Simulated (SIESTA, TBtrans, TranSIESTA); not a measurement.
# Transport through Cu(111) with the stacking steps - - -

Which level of theory is enough for the transmission of Cu(111) with the stacking steps - - -? The current runs along the third cell vector; the first and last atoms are layers of the leads.

Method: PBE, numerical atomic orbitals (DZP), PseudoDojo norm-conserving files converted to PSML; other levels are named step by step, in the first sound run; inputs show where later runs differ, in SIESTA 5.4.2, TranSIESTA 5.4.2 and TBtrans 5.4.2.

In doubt: a PseudoDojo file used here is known to give poor structures and forces, which bears on pressures, cells, forces and phonons.

### Step 1. Starting point

The cell holds 15 atoms: 15 Cu. Cell: a = 2.574 Å, b = 2.574 Å, c = 31.523 Å, α = 90.0°, β = 90.0°, γ = 60.0°. Regions: left electrode layer, 3 atoms (3 Cu); scattering region, 9 atoms (9 Cu); right electrode layer, 3 atoms (3 Cu). The structure's axis is c.

Structure file:

```cif
data_structure
_symmetry_space_group_name_H-M 'P 1'
_symmetry_Int_Tables_number 1
_cell_length_a 2.5739
_cell_length_b 2.5739
_cell_length_c 31.5233
_cell_angle_alpha 90.000
_cell_angle_beta 90.000
_cell_angle_gamma 60.000
_cell_volume 180.86
loop_
_atom_site_label
_atom_site_type_symbol
_atom_site_fract_x
_atom_site_fract_y
_atom_site_fract_z
_atom_site_occupancy
Cu1 Cu 0.00000 0.00000 0.03333 1
Cu2 Cu 0.33333 0.33333 0.10000 1
Cu3 Cu 0.66667 0.66667 0.16667 1
Cu4 Cu 0.00000 0.00000 0.23333 1
Cu5 Cu 0.33333 0.33333 0.30000 1
Cu6 Cu 0.66667 0.66667 0.36667 1
Cu7 Cu 0.33333 0.33333 0.43333 1
Cu8 Cu 0.00000 0.00000 0.50000 1
Cu9 Cu 0.66667 0.66667 0.56667 1
Cu10 Cu 0.00000 0.00000 0.63333 1
Cu11 Cu 0.33333 0.33333 0.70000 1
Cu12 Cu 0.66667 0.66667 0.76667 1
Cu13 Cu 0.00000 0.00000 0.83333 1
Cu14 Cu 0.33333 0.33333 0.90000 1
Cu15 Cu 0.66667 0.66667 0.96667 1
```

### Step 2. One principal layer of the lead

The half-infinite leads enter through self-energies, which come from the Hamiltonian of one bulk principal layer. This run also gives the lead's Fermi level, to which the junction is matched.

Contents of ELEC.fdf:

```
SystemLabel ELEC
NumberOfAtoms 3
NumberOfSpecies 1
%block ChemicalSpeciesLabel
  1 29 Cu
%endblock ChemicalSpeciesLabel
LatticeConstant 1.0 Ang
%block LatticeVectors
  2.573869 0.000000 0.000000
  1.286934 2.229036 0.000000
  0.000000 0.000000 6.304665
%endblock LatticeVectors
AtomicCoordinatesFormat Ang
%block AtomicCoordinatesAndAtomicSpecies
  0.000000 0.000000 1.050777 1
  1.286934 0.743012 3.152332 1
  2.573869 1.486024 5.253887 1
%endblock AtomicCoordinatesAndAtomicSpecies
XC.Functional GGA
XC.Authors PBE
PAO.BasisSize DZP
PAO.EnergyShift 0.01 Ry
PAO.SplitNorm 0.15
Mesh.Cutoff 300 Ry
ElectronicTemperature 300 K
Spin non-polarized
MaxSCFIterations 200
SCF.MustConverge true
SCF.DM.Tolerance 0.0001
SCF.H.Tolerance 0.001 eV
SCF.Mixer.Method Pulay
SCF.Mixer.Weight 0.05
SCF.Mixer.History 10
WriteMullikenPop 1
%block kgrid.MonkhorstPack
  10 0 0 0.0
  0 10 0 0.0
  0 0 16 0.0
%endblock kgrid.MonkhorstPack
Diag.ParallelOverK true
TS.HS.Save true
TS.DE.Save true
```

On the command line:

```bash
OMP_NUM_THREADS=1 mpirun -n 4 siesta ELEC.fdf > dzp.lead.out
```

Log:

```text
[set-up: chosen lines alone; mixer, timer, moment and ruler lines and repeats of a warning are left out throughout]
                           *  WELCOME TO SIESTA  *
reinit: Reading from file ELEC.fdf
reinit: System Label: ELEC
Semicore shell(s) with  8 electrons included in the valence for Cu
%block PAO.Basis                 # Define Basis set
# WARNING: This information might be incomplete!
Cu                    5                    # Species label, number of l-shells
 n=3   0   1                         # n, l, Nzeta
   2.152
   1.000
 n=4   0   2                         # n, l, Nzeta
   6.292      4.520
   1.000      1.000
 n=3   1   1                         # n, l, Nzeta
   2.384
   1.000
 n=4   1   1                         # n, l, Nzeta
   6.292
   1.000
 n=3   2   2                         # n, l, Nzeta
   4.057      2.474
   1.000      1.000
%endblock PAO.Basis
siesta: System type = bulk
initatomlists: Number of atoms, orbitals, and projectors:      3    57    54
redata: Spin configuration                          = none
redata: Mesh Cutoff                                 =   300.0000 Ry
redata: Max. number of SCF Iter                     =      200
Total number of electrons:    57.000000
siesta: k-grid: Number of k-points = 860
Attempting to read DM from file... Failed...
InitMesh: MESH = 24 x 24 x 72 = 41472
InitMesh: Mesh cutoff (required, used) =   300.000   320.398 Ry
[...]
iscf     Eharris(eV)        E_KS(eV)     FreeEng(eV)     dDmax    Ef(eV) dHmax(eV)
   scf:    1   -15344.131937   -15433.377579   -15433.385289  1.852031  3.752233 26.736284
   scf:    2   -15457.492675   -15445.823510   -15445.830769  0.358534  2.918923 22.424273
   scf:    3   -15483.107431   -15474.978180   -15474.980257  1.241837 -0.849146  0.224823
   scf:    4   -15474.995008   -15474.990156   -15474.992374  0.023111 -0.817094  0.262112
   scf:    5   -15474.980132   -15474.987189   -15474.989606  0.070566 -0.986134  0.273293
   scf:    6   -15474.995264   -15474.992287   -15474.994626  0.016340 -0.992355  0.074581
   scf:    7   -15474.987157   -15474.990872   -15474.993134  0.008142 -1.040005  0.177979
   scf:    8   -15474.993247   -15474.992579   -15474.994893  0.005737 -1.014231  0.011071
mix: Pulay -- inversion failed, > SVD [rank/size] 4 / 7
   scf:    9   -15474.992582   -15474.992583   -15474.994900  0.000868 -1.014512  0.002954
   scf:   10   -15474.992582   -15474.992583   -15474.994900  0.000024 -1.014362  0.002208
   scf:   11   -15474.992583   -15474.992583   -15474.994900  0.000024 -1.014256  0.002043
   scf:   12   -15474.992583   -15474.992583   -15474.994900  0.000310 -1.012719  0.000623
   scf:   13   -15474.992583   -15474.992584   -15474.994899  0.000277 -1.013174  0.003967
   scf:   14   -15474.992582   -15474.992583   -15474.994900  0.000167 -1.012782  0.000613
   scf:   15   -15474.992583   -15474.992583   -15474.994900  0.000033 -1.012716  0.000002
SCF Convergence by DM+H criterion
max |DM_out - DM_in|         :     0.0000325305
max |H_out - H_in|      (eV) :     0.0000022247
SCF cycle converged after 15 iterations
[...]
siesta: E_KS(eV) =           -15474.9926
[...]
Max    0.000018    constrained
[...]
siesta: Final energy (eV):
siesta:  Band Struct. =   -2094.296909
siesta:       Kinetic =    7095.382600
siesta:       Hartree =    4651.602925
siesta:         Edftu =       0.000000
siesta:       Eso     =       0.000000
siesta:    Ext. field =       0.000000
siesta:         Exch. =   -1806.920002
siesta:         Corr. =     -95.827488
siesta:     Bulk bias =       0.000000
siesta:   Exch.-corr. =   -1902.747491
siesta:  Ion-electron =  -16525.326271
siesta:       Ion-ion =   -8793.904346
siesta:       Ekinion =       0.000000
siesta: D3 dispersion =       0.000000
siesta:         Total =  -15474.992583
siesta:         Fermi =      -1.012716
[...]
WARNING: BASIS_ENTHALPY and BASIS_HARRIS_ENTHALPY files are deprecated. They will be removed in future releases.
[...]
Mulliken Atomic Populations:
Atom #   charge [q] valence [e]  Species
     1    -0.000000   19.000000  Cu
     2     0.000000   19.000000  Cu
     3    -0.000000   19.000000  Cu
--------------------
 Total     0.000000
[...]
Job completed
Job completed
```

Run time: 11 s. Hardware: 4 MPI ranks of Intel Xeon Platinum 8488C (Sapphire Rapids), shared host; peak memory 0.67 GiB.

This step gave:

```yaml
free_energy: -15474.9949 eV
fermi_energy: -1.013 eV
orbitals: 57
largest_coupling_past_the_next_principal_layer: 0 eV
```

SIESTA lists orbital radii in bohr. The longest on the lead's atoms, 6.29 bohr, is 3.33 Å, so two such orbitals overlap up to 6.66 Å; the nearest atoms of layers two apart are 8.54 Å apart. The projectors of the pseudopotentials let the Hamiltonian reach a little farther than the overlap.

A principal layer may touch only the next one. The stored Hamiltonian has no element past the next layer.

### Step 3. The junction at zero bias, case PBE, DZP

This step: PBE, numerical atomic orbitals (DZP), PseudoDojo norm-conserving files converted to PSML; open system by non-equilibrium Green functions (TranSIESTA 5.4.2).

Now the junction itself. A periodic cycle gives a start, then the density is found from Green functions with open boundaries, summed on a complex contour that starts below the deepest valence shell.

Contents of DEV.fdf:

```
SystemLabel DEV
NumberOfAtoms 15
NumberOfSpecies 1
%block ChemicalSpeciesLabel
  1 29 Cu
%endblock ChemicalSpeciesLabel
LatticeConstant 1.0 Ang
%block LatticeVectors
  2.573869 0.000000 0.000000
  1.286934 2.229036 0.000000
  0.000000 0.000000 31.523325
%endblock LatticeVectors
AtomicCoordinatesFormat Ang
%block AtomicCoordinatesAndAtomicSpecies
  0.000000 0.000000 1.050777 1
  1.286934 0.743012 3.152332 1
  2.573869 1.486024 5.253887 1
  0.000000 0.000000 7.355442 1
  1.286934 0.743012 9.456997 1
  2.573869 1.486024 11.558552 1
  1.286934 0.743012 13.660107 1
  0.000000 0.000000 15.761662 1
  2.573869 1.486024 17.863217 1
  0.000000 0.000000 19.964772 1
  1.286934 0.743012 22.066327 1
  2.573869 1.486024 24.167882 1
  0.000000 0.000000 26.269437 1
  1.286934 0.743012 28.370992 1
  2.573869 1.486024 30.472547 1
%endblock AtomicCoordinatesAndAtomicSpecies
XC.Functional GGA
XC.Authors PBE
PAO.BasisSize DZP
PAO.EnergyShift 0.01 Ry
PAO.SplitNorm 0.15
Mesh.Cutoff 300 Ry
ElectronicTemperature 300 K
Spin non-polarized
MaxSCFIterations 200
SCF.MustConverge true
SCF.DM.Tolerance 0.002
SCF.H.Tolerance 0.03 eV
TS.SCF.DM.Tolerance 0.0001
TS.SCF.H.Tolerance 2.205e-04 Ry
SCF.Mixer.Method Pulay
SCF.Mixer.Weight 0.05
SCF.Mixer.History 10
WriteMullikenPop 1
%block kgrid.MonkhorstPack
  10 0 0 0.0
  0 10 0 0.0
  0 0 2 0.0
%endblock kgrid.MonkhorstPack
%block TS.Elecs
  Left
  Right
%endblock TS.Elecs
%block TS.Elec.Left
  HS ELEC.TSHS
  DM-init bulk
  chemical-potential Left
  semi-inf-direction -A3
  electrode-position 1
  bulk true
  Eta 0.0001 eV
  Out-of-core true
  tbt.Out-of-core false
%endblock TS.Elec.Left
%block TS.Elec.Right
  HS ELEC.TSHS
  DM-init bulk
  chemical-potential Right
  semi-inf-direction +A3
  electrode-position end -1
  bulk true
  Eta 0.0001 eV
  Out-of-core true
  tbt.Out-of-core false
%endblock TS.Elec.Right
%block TS.ChemPots
  Left
  Right
%endblock TS.ChemPots
%block TS.ChemPot.Left
  mu V/2
  contour.eq
    begin
      C-Left
      T-Left
    end
%endblock TS.ChemPot.Left
%block TS.Contour.C-Left
  part circle
  from -130.0 eV + V/2 to -10 kT + V/2
  points 40
  method g-legendre
%endblock TS.Contour.C-Left
%block TS.Contour.T-Left
  part tail
  from prev to inf
  points 10
  method g-fermi
%endblock TS.Contour.T-Left
%block TS.ChemPot.Right
  mu -V/2
  contour.eq
    begin
      C-Right
      T-Right
    end
%endblock TS.ChemPot.Right
%block TS.Contour.C-Right
  part circle
  from -130.0 eV - V/2 to -10 kT - V/2
  points 40
  method g-legendre
%endblock TS.Contour.C-Right
%block TS.Contour.T-Right
  part tail
  from prev to inf
  points 10
  method g-fermi
%endblock TS.Contour.T-Right
TS.Elecs.Neglect.Principal true
TS.Contours.Eq.Pole 2.5 eV
%block TS.Contours.nEq
  neq
%endblock TS.Contours.nEq
%block TS.Contour.nEq.neq
  part line
  from -|V|/2 - 5 kT to |V|/2 + 5 kT
  delta 0.02 eV
  method mid-rule
%endblock TS.Contour.nEq.neq
Diag.ParallelOverK true
SaveElectrostaticPotential true
DM.UseSaveDM true
SolutionMethod transiesta
TS.Voltage 0 eV
TS.SCF.dQ.Converge false
TS.Contours.nEq.Eta 0.005 eV
```

On the command line:

```bash
OMP_NUM_THREADS=1 mpirun -n 4 siesta DEV.fdf > dzp.scf0.out
```

Log:

```text
[set-up: chosen lines alone; mixer, timer, moment and ruler lines and repeats of a warning are left out throughout]
                           *  WELCOME TO SIESTA  *
reinit: Reading from file DEV.fdf
reinit: System Label: DEV
Semicore shell(s) with  8 electrons included in the valence for Cu
# WARNING: This information might be incomplete!
siesta: System type = bulk
initatomlists: Number of atoms, orbitals, and projectors:     15   285   270
redata: Spin configuration                          = none
redata: Mesh Cutoff                                 =   300.0000 Ry
redata: Max. number of SCF Iter                     =      200
Total number of electrons:   285.000000
siesta: k-grid: Number of k-points = 116
Electrode: Left has very few k-points in the semi-infinite direction, at least 20 is recommended.
ts: Voltage                                         =    0.0000 Volts
ts: Electronic temperature                          =  300.000000 K
ts: Solution method                                 =    BTD
ts:           >> Electrodes <<
ts: >> Left
ts:   Semi-infinite direction for electrode         = negative wrt. E3
ts:   Chemical shift                                =    0.000000 eV
ts:   Electronic temperature                        =  300.000000 K
ts:   Bulk H, S in electrode region                 =    T
ts: >> Right
ts:   Semi-infinite direction for electrode         = positive wrt. E3
ts:   Chemical shift                                =    0.000000 eV
ts:   Electronic temperature                        =  300.000000 K
ts:   Bulk H, S in electrode region                 =    T
ts:            >> Residual contour <<
ts:    Number of poles                              =   16
ts:          >> Equilibrium contour <<
 Left principal cell is perfect!
 Right principal cell is perfect!
Attempting to read DM, EDM from TSDE file... Failed...
Attempting to read DM from file... Failed...
transiesta: Initialization run using siesta
InitMesh: MESH = 24 x 24 x 360 = 207360
InitMesh: Mesh cutoff (required, used) =   300.000   320.398 Ry
[...]
iscf     Eharris(eV)        E_KS(eV)     FreeEng(eV)     dDmax    Ef(eV) dHmax(eV)
   scf:    1   -76720.790695   -77166.934561   -77166.968015  2.064752  3.750299 31.485752
   scf:    2   -77210.468243   -77204.533551   -77204.562252  0.398377  2.787148123.633869
   scf:    3   -76669.336241   -76989.509755   -76989.538093  0.066049  3.321537326.711361
   scf:    4   -77076.690214   -77050.011954   -77050.039361  0.521807  1.420504318.045703
   scf:    5   -77295.151682   -77360.653100   -77360.662560  0.876549 -2.722267 60.472302
   scf:    6   -77365.702371   -77363.268138   -77363.277935  0.021305 -2.575088 54.529211
   scf:    7   -77375.461515   -77370.153137   -77370.164602  0.016124 -2.446105 34.971525
   scf:    8   -77374.337877   -77372.441384   -77372.452760  0.005680 -2.450178 24.930720
   scf:    9   -77375.736645   -77374.725120   -77374.735874  0.013540 -2.375504  6.571155
   scf:   10   -77374.248954   -77374.550741   -77374.561776  0.009784 -2.503558  7.673687
   scf:   11   -77374.141768   -77374.370374   -77374.381626  0.005817 -2.584174  7.840009
   scf:   12   -77373.018645   -77373.866941   -77373.878250  0.005270 -2.587766 14.597447
   scf:   13   -77369.790778   -77373.717685   -77373.728153  0.072734 -2.534172 16.981074
   scf:   14   -77374.296793   -77374.903368   -77374.913551  0.032827 -2.488059  3.434337
   scf:   15   -77374.895042   -77374.948046   -77374.958202  0.009871 -2.542813  0.819316
   scf:   16   -77374.952669   -77374.950510   -77374.960660  0.000289 -2.540697  0.846973
   scf:   17   -77374.951589   -77374.951183   -77374.961332  0.000997 -2.538791  0.955049
   scf:   18   -77374.951684   -77374.961831   -77374.971892  0.019008 -2.600422  1.374701
   scf:   19   -77374.962245   -77374.962194   -77374.972252  0.000374 -2.599437  1.242713
   scf:   20   -77374.967558   -77374.966412   -77374.976531  0.011760 -2.540151  0.281446
   scf:   21   -77374.945782   -77374.959623   -77374.969739  0.005616 -2.558014  1.833081
   scf:   22   -77374.968861   -77374.966533   -77374.976679  0.007164 -2.533950  0.545788
   scf:   23   -77374.966285   -77374.966882   -77374.976981  0.009756 -2.593461  0.228675
   scf:   24   -77374.967905   -77374.967590   -77374.977690  0.002837 -2.586006  0.031228
[... further lines left out ...]
ts-q:   170.750    56.763     0.294    56.763     0.277  0.837E-01
ts-scf:    4   -86120.346271   -86115.935882   -86115.935882  0.050897 -2.598055  4.917712
ts-q:   170.764    56.763     0.244    56.763     0.241  0.125E-01
ts-scf:    5   -86113.210045   -86114.698538   -86114.698538  0.018919 -2.598055  0.345868
ts-q:   170.763    56.763     0.239    56.763     0.241  0.636E-02
ts-scf:    6   -86114.503608   -86114.606396   -86114.606396  0.002161 -2.598055  0.161381
ts-q:   170.763    56.763     0.238    56.763     0.237  0.157E-02
ts-scf:    7   -86114.447377   -86114.530797   -86114.530797  0.001310 -2.598055  0.059318
ts-q:   170.763    56.763     0.238    56.763     0.237  0.884E-03
ts-scf:    8   -86114.499217   -86114.515552   -86114.515552  0.000340 -2.598055  0.079399
ts-q:   170.764    56.763     0.237    56.763     0.237  0.603E-03
ts-scf:    9   -86114.465839   -86114.490923   -86114.490923  0.000594 -2.598055  0.043920
ts-q:   170.763    56.763     0.236    56.763     0.236 -0.104E-02
ts-scf:   10   -86114.431531   -86114.462534   -86114.462534  0.000298 -2.598055  0.017093
ts-q:   170.764    56.763     0.237    56.763     0.237  0.726E-03
ts-scf:   11   -86114.500185   -86114.479976   -86114.479976  0.000305 -2.598055  0.029803
ts-q:   170.763    56.763     0.236    56.763     0.237 -0.236E-03
ts-scf:   12   -86114.456738   -86114.469117   -86114.469117  0.000175 -2.598055  0.005063
ts-q:   170.763    56.763     0.236    56.763     0.236 -0.654E-03
ts-scf:   13   -86114.462753   -86114.466266   -86114.466266  0.000150 -2.598055  0.013213
ts-q:   170.763    56.763     0.236    56.763     0.237 -0.275E-03
ts-scf:   14   -86114.477542   -86114.471605   -86114.471605  0.000061 -2.598055  0.004407
ts-q:   170.763    56.763     0.236    56.763     0.237 -0.279E-03
ts-scf:   15   -86114.473831   -86114.472722   -86114.472722  0.000023 -2.598055  0.002857
SCF Convergence by DM+H criterion
max |DM_out - DM_in|         :     0.0000230057
max |H_out - H_in|      (eV) :     0.0028574623
     Q(TS) - Q(dev)          :    -0.0002793512
SCF cycle converged after 15 iterations
[...]
siesta: E_KS(eV) =           -77374.9361
[...]
Max    0.224342    constrained
[...]
Max    0.033028    constrained
[...]
transiesta: Charge distribution, target =    285.00000
Total charge                  [Q]  :    284.99972
Device                        [D]  :    170.76329
Left                          [E1] :    56.76342
Left                 / device [C1] :     0.23643
Right                         [E2] :    56.76342
Right                / device [C2] :     0.23658
Other                         [O]  :      0.23658
Excess charge                [dQ]  : -2.79351E-04
[...]
siesta: Final energy (eV):
siesta:  Band Struct. =  -10920.626164
siesta:       Kinetic =   35476.818029
siesta:       Hartree =   22809.086626
siesta:         Edftu =       0.000000
siesta:       Eso     =       0.000000
siesta:    Ext. field =       0.000000
siesta:         Exch. =   -9034.588822
siesta:         Corr. =    -479.136476
siesta:     Bulk bias =       0.000000
siesta:   Exch.-corr. =   -9513.725298
siesta:  Ion-electron =  -82177.852402
siesta:       Ion-ion =  -43969.263038
siesta:       Ekinion =       0.000000
siesta: D3 dispersion =       0.000000
siesta:         Total =  -77374.936082
ts:         E-dN  =       0.000000
ts:     Band Stru =   -6545.734032
ts:       Kinetic =   21289.278217
ts:      Ion-elec =  -76729.849229
ts:         Total =  -86114.472722
siesta:         Fermi =      -2.598055
siesta: Atomic forces (eV/Ang):
siesta:      1    0.000000   -0.000000   -0.000236
siesta:      2    0.000009   -0.000001    0.000434
siesta:      3   -0.000045   -0.000020    0.209818
siesta:      4    0.000008    0.000005    0.033028
siesta:      5    0.000007   -0.000002    0.021835
siesta:      6   -0.000116   -0.000061    0.006803
siesta:      7    0.000010   -0.000001   -0.016380
siesta:      8    0.000002    0.000001    0.016604
siesta:      9    0.000093    0.000060   -0.006444
siesta:     10    0.000004    0.000002   -0.021432
siesta:     11    0.000010   -0.000000   -0.002865
siesta:     12   -0.000020   -0.000006   -0.010060
siesta:     13    0.000033    0.000019   -0.224342
siesta:     14    0.000015    0.000003   -0.006431
siesta:     15   -0.000011   -0.000001   -0.000066
siesta: ----------------------------------------
siesta:    Tot    0.000000    0.000000    0.000266
[...]
WARNING: BASIS_ENTHALPY and BASIS_HARRIS_ENTHALPY files are deprecated. They will be removed in future releases.
[...]
Mulliken Atomic Populations:
Atom #   charge [q] valence [e]  Species
     1    -0.000000   19.000000  Cu
     2     0.000051   18.999949  Cu
     3     0.000025   18.999975  Cu
     4    -0.001353   19.001353  Cu
     5     0.001593   18.998407  Cu
     6    -0.000013   19.000013  Cu
     7    -0.000145   19.000145  Cu
     8    -0.000142   19.000142  Cu
     9    -0.000015   19.000015  Cu
    10     0.001561   18.998439  Cu
    11    -0.001445   19.001445  Cu
    12     0.000162   18.999838  Cu
    13    -0.000007   19.000007  Cu
    14     0.000007   18.999993  Cu
    15    -0.000000   19.000000  Cu
--------------------
 Total     0.000279
[...]
Job completed
Job completed
```

It took 2.2 min on 4 MPI ranks; peak memory 0.86 GiB.

This step gave:

```yaml
orbitals: 285
excess_charge_of_the_open_region: -2.79e-4 e
```

The open region is not held to a fixed charge; it ends 2.8e-4 electron under neutrality, which is small.

(Continued in part 2 of 3.)

[Logs are printed without paths, hosts, clocks, repeated set-up lines and the standing remarks that a program may print on its own settings, such as how far it seeks lower states.]

[Hosts, paths, dates, database ids (printed as entryN), source tags and the programs' standing remarks are cut or masked in the printed files.]

[The hand estimate by Mott's formula is printed only where it lies within 25 % of the full integral.]
